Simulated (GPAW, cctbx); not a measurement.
# How far are the atoms of ScMnSb2 from free atoms?

Question: by how much does bonding change the X-ray structure factors of ScMnSb2, how firmly does DFT give the change, and what does a routine refinement make of it?

The start was made by putting kin elements into a known structure type; the compound need not exist, or be stable, in this form. All numbers below are calculated.

**1. Relax the structure**

The density hangs on the geometry, so cell and atoms are relaxed first, with the symmetry held. The cutoff is set higher than for the density because stress converges slowly with plane waves.

Settings: GPAW 26.7.0, PBE, 570 eV, 5×5×3 k-points (along the axes of the calculation cell), Fermi–Dirac width 0.1 eV, spin-polarised, BFGS to 0.03 eV/Å.

```text
cell
1.0
     4.225000000    0.000000000    0.000000000
    -2.112500000    3.658957331    0.000000000
     0.000000000    0.000000000    6.010000000
Sb Mn Sc
2 1 1
Direct
0.666666667 0.333333333 0.758200000
0.333333333 0.666666667 0.241800000
0.000000000 0.000000000 0.000000000
0.000000000 0.000000000 0.500000000
```

```console
$ OMP_NUM_THREADS=1 mpirun -n 4 gpaw python run.py > gpaw.log
```

```text
BFGS:    0      -24.787808        0.871142
BFGS:    1      -24.812041        0.791832
BFGS:    2      -24.942652        0.311366
BFGS:    3      -24.947064        0.293700
...
BFGS:   10      -24.996730        0.127056
BFGS:   11      -24.999108        0.051009
BFGS:   12      -24.999493        0.008426
cell  4.0558 4.0558 6.4230  90.00 90.00 120.00
volume 91.501 A^3, largest force 0.008 eV/A, largest stress 0.05 GPa
```

After 12 steps the volume has changed by -1.5 % and the energy by -0.212 eV; the largest stress left is 0.05 GPa. It took 2.4 min on 4 cores of AMD EPYC 9R14 (Zen 4) (shared host), peak memory 1.3 GiB.

Relaxed structure: P-3m1 (no. 164), a = 4.0558 Å, b = 4.0558 Å, c = 6.4230 Å, α = 90.00°, β = 90.00°, γ = 120.00°.

| atom | mult. | x | y | z |
| --- | --- | --- | --- | --- |
| Sb1 | 2 | 2/3 | 1/3 | 0.7791 |
| Mn1 | 1 | 0 | 0 | 0 |
| Sc1 | 1 | 0 | 0 | 1/2 |

**2. Density and charge transfer**

X-rays see the whole electron density, so the PAW density is rebuilt with its core regions. Subtracting spherical free atoms from the same code cancels the cores and leaves the deformation density Δρ, the part due to bonding.

Settings: PBE, 450 eV, 7×7×4 k-points (along the axes of the calculation cell), Fermi–Dirac width 0.1 eV, spin-polarised; primitive cell of 4 atoms.

```console
$ OMP_NUM_THREADS=1 mpirun -n 4 gpaw python run.py > gpaw.log
```

```text
|iter:   1|       0s |  -25.047592 | +0.45 |       |  +4.0094|
|iter:   2|       1s |  -24.808735 | -1.14 | -1.21 |  +3.9513|
|iter:   3|       2s |  -24.776932 | -2.32 | -1.37 |  +3.8821|
...
|iter:  12|      11s |  -24.834899c| -6.52 | -4.11c|  +3.2105|
|iter:  13|      12s |  -24.834894c| -7.12 | -4.53c|  +3.2095|
|iter:  14|      13s |  -24.834894c| -8.21c| -5.08c|  +3.2092|
```

```text
grid (40, 40, 64)  electrons 148.000  moved by bonding 0.731 e
deformation density beyond 0.5 A of the nuclei: max 0.160, min -0.072 e/A^3
atom        x       y       z   Voronoi charge  moment
Sb1    0.6667  0.3333  0.7791     -0.007      -0.07
Sb2    0.3333  0.6667  0.2209     -0.007      -0.07
Mn3    0.0000  0.0000  0.0000     -0.099       3.15
Sc4    0.0000  0.0000  0.5000      0.112       0.02
mean inner potential of superposed free atoms 19.853 V
total magnetic moment 3.209 muB
```

Deformation density in a plane through the shortest contact of the Sb atom at the origin, in 0.01 e/Å³ (clipped at ±99); x from -1.6 to 4.3 Å, y from 2.4 down to -2.4 Å:

```text
  5   1   3   .   .   1   2   4   0  -3   .   .  -2  -1  -1  -1
  2   0  -3   2   1  -2   0   1   0  -3  -2  -2  -1   0   0  -1
  1   0   1   4   4   2   0   1   0   1   3   5   3   1   0  -1
  0   1   3   5   5   2   1   1   1   1   4   5   3   1   0   0
 -1   0   1   0  -1  -2  -1   1   0  -1   0   1  -2  -1   1   2
 -1  -1  -2  -3   .  -3  -2   3   2  -1   5   .   5  -1   4   4
  0   0  -2   .   .   .  -1   5   5   2   .   .   .   1   5   5
  0   1   0  -3   .  -3  -1   4   4  -1   5   .   5  -1   3   3
  0   3   3   0  -1  -2   0   2   1  -1  -2   2  -1  -1   1   1
 -1   2   3   2   0  -1   0   0   0   1   3   5   4   1   0   0
 -2   0   1   1   0  -1  -1  -1   0   1   4   5   3   1   0   0
 -3  -3  -2  -1  -1  -1  -1  -1   0   0  -1  -2  -2  -3   0   1
  3  -1  -1  -1  -1  -1  -1  -1  -1  -1  -2   .   .  -3   0   4
```

Atoms in or within 0.15 Å of the plane: Sb (0.0, 0.0), Mn (2.7, 0.0) Å. Dots mark points within about 0.45 Å of a nucleus; large values next to them are atomic features.

Mn gains most (-0.10 e) and Sc loses most (+0.11 e), which isn't the order of electronegativity: valence and coordination count too, and Voronoi cells cut space at the midplane whatever the atoms' sizes. Such charges fall far short of formal ones, since overlapping free atoms already put density on their neighbours. Along the shortest contact from the Sb atom at the map's origin, Sb–Mn at 2.74 Å, Δρ is +0.06 e/Å³ at the midpoint: a modest build-up. At the midpoints of other shortest contacts it is +0.04 (Sb–Sc, 2.95 Å) and +0.01 (Mn–Sc, 3.21 Å) e/Å³. Point values carry grid noise of about 0.01 e/Å³. The cell's moment is 3.21 μB; the largest inside an atomic sphere is 3.15 μB. The run needed 14 iterations, 21 s.

**3. From the density to structure factors**

The Fourier components of Δρ, added to those of the free atoms, give the static X-ray structure factors; the Mott–Bethe relation turns them into the Fourier components V of the potential that fast electrons feel.

```text
static structure factors of the conventional cell: F in electrons, V (Mott-Bethe) in volts
   h  k  l      d  |F| table  |F| free   |F| DFT   change   |V| free  |V| DFT  change %
   0  0  1  6.4230    21.879    21.868    21.902    0.033     1.361    1.293     -5.1
   1  0  0  3.5124     6.618     6.648     6.443   -0.205     1.019    0.892    -12.5
   0  0  2  3.2115    44.600    44.677    44.746    0.069     2.373    2.337     -1.5
   1  0  1  3.0817    77.514    77.563    77.515   -0.048     6.929    6.952      0.3
   1  0 -1  3.0817    69.911    69.922    70.154    0.232     5.556    5.446     -2.0
   1  0  2  2.3701    46.175    46.058    45.977   -0.081     4.508    4.531      0.5
   1  0 -2  2.3701    96.056    95.950    95.721   -0.229     8.228    8.293      0.8
   0  0  3  2.1410    36.926    37.002    36.910   -0.093     2.786    2.807      0.8
   1  1  0  2.0279   107.873   107.759   107.634   -0.125     8.290    8.316      0.3
   1  1  1  1.9338    17.264    17.186    17.136   -0.050     1.001    1.010      0.9
   1  0  3  1.8281    77.161    77.074    76.922   -0.151     4.838    4.863      0.5
   1  0 -3  1.8281    31.752    31.821    31.738   -0.082     2.179    2.192      0.6
   2  0  0  1.7562     7.165     7.240     7.274    0.035     0.346    0.351      1.5
   1  1  2  1.7147    38.353    38.410    38.324   -0.086     1.599    1.612      0.8
```

The largest X-ray change is +0.23 e on 1 0 -1, 0.3 % of |F|. For electrons V goes as (Z − F)/g², so a change of F counts against Z − F, which is small at low angle and wherever the atoms' terms cancel: |V| of 100 moves by -12.5 % (1.02 to 0.89 V) against -3.1 % in |F|. The last three rows still change by up to 0.09 e; the table stops while the angles are still low. The tabulated Hartree–Fock atoms differ from the free DFT atoms by up to 0.12 e, so the choice of reference atom matters too.

**4. Which functional?**

The same geometry is run with other functionals, to see whether the bonding signal is larger than the spread between approximations. Free atoms are LDA for LDA and PBE otherwise; meta-GGAs and hybrids keep PBE cores. Any other changed setting is in the row's label.

| run | ΔF 1 0 -1 (e) | ΔF 1 0 -2 (e) | ΔF 100 (e) | q(Mn) (e) | moved (e) | time |
| --- | --- | --- | --- | --- | --- | --- |
| PBE | +0.232 | -0.229 | -0.205 | -0.099 | 0.731 | 21 s |
| LDA | +0.238 | -0.222 | -0.218 | -0.119 | 0.720 | 20 s |
| SCAN | +0.268 | -0.209 | -0.113 | -0.024 | 0.787 | 59 s |

At the base's settings ΔF(1 0 -1) spans +0.232 to +0.268 e, a spread of 16 % of the PBE value; over the three listed reflections the spread is at most 51 %, so the sign holds and the size hangs on the functional. The magnetic state differs between the runs (cell moments PBE 3.21, LDA 3.00, SCAN 3.85 μB), and that enters the spread. Times are from shared hosts.

**5. What a spherical-atom refinement makes of it**

Routine crystallography fits spherical atoms. To see the bias, intensities are simulated from tabulated atoms plus the DFT change ΔF, so that bonding alone can misfit (4150 reflections of the full sphere, merged to the counts below, to 0.45 Å, 1.5 % proportional noise plus counting noise, assumed isotropic U as listed, Δρ smeared by the mean U) and refined with cctbx over different ranges.

| range | data | R1 | GooF | U Sb1 (true 0.0048) | U Mn1 (true 0.0062) | U Sc1 (true 0.0066) | largest shift (Å) | Δρ max, min (e/Å³) |
| --- | --- | --- | --- | --- | --- | --- | --- | --- |
| all data | 440 | 0.0038 | 0.97 | 0.0048 | 0.0062 | 0.0066 | 0.0001 | 0.24, -0.34 |
| low resolution, d > 0.84 | 81 | 0.0034 | 1.04 | 0.0048 | 0.0062 | 0.0067 | 0.0001 | 0.14, -0.16 |
| high order, d < 0.75 | 328 | 0.0040 | 0.96 | 0.0048 | 0.0062 | 0.0065 | 0.0001 | 0.22, -0.29 |
| occupancies free, d > 0.7 | 130 | 0.0033 | 0.94 | 0.0048 | 0.0064 | 0.0069 | 0.0000 | 0.15, -0.18 |

With all data GooF is 0.97, so at this noise the bonding hardly shows; the top residual peak, near noise level, lies 1.97 Å from Sb and 2.11 Å from Sc. No U is off by more than 3 s.u. at low resolution. With Sb1 held at 1 and the scale free, the other occupancies refine to Mn1 1.003(0.002) and Sc1 1.005(0.002), within three s.u. of full.

**6. Answer**

Bonding moves 0.73 e in the primitive cell of ScMnSb2 and changes the structure factors of the conventional cell in the table above by at most 0.23 e (1 0 -1, 0.3 %), and among reflections above 2 % of the strongest by up to 3.1 % (100). The shortest bond, Sb–Mn, has Δρ = +0.06 e/Å³ at its midpoint. At the base's settings ΔF(1 0 -1) spans +0.232 to +0.268 e, a spread of 16 % of the PBE value; over the three listed reflections the spread is at most 51 %, so the sign holds and the size hangs on the functional. With all data GooF is 0.97, so at this noise the bonding hardly shows. Limits: static density, frozen cores, no spin–orbit coupling; a ferromagnetic start is the only order tried, and the real ground state may be antiferromagnetic or insulating.

[Outputs are excerpts: Python notices, other lines and further rows are left out; steps that failed or that the build refused (PBEsol, TPSS) are not shown.]

[Logs are printed without paths, hosts, clocks, repeated set-up lines and the standing remarks that a program may print on its own settings, such as how far it seeks lower states.]
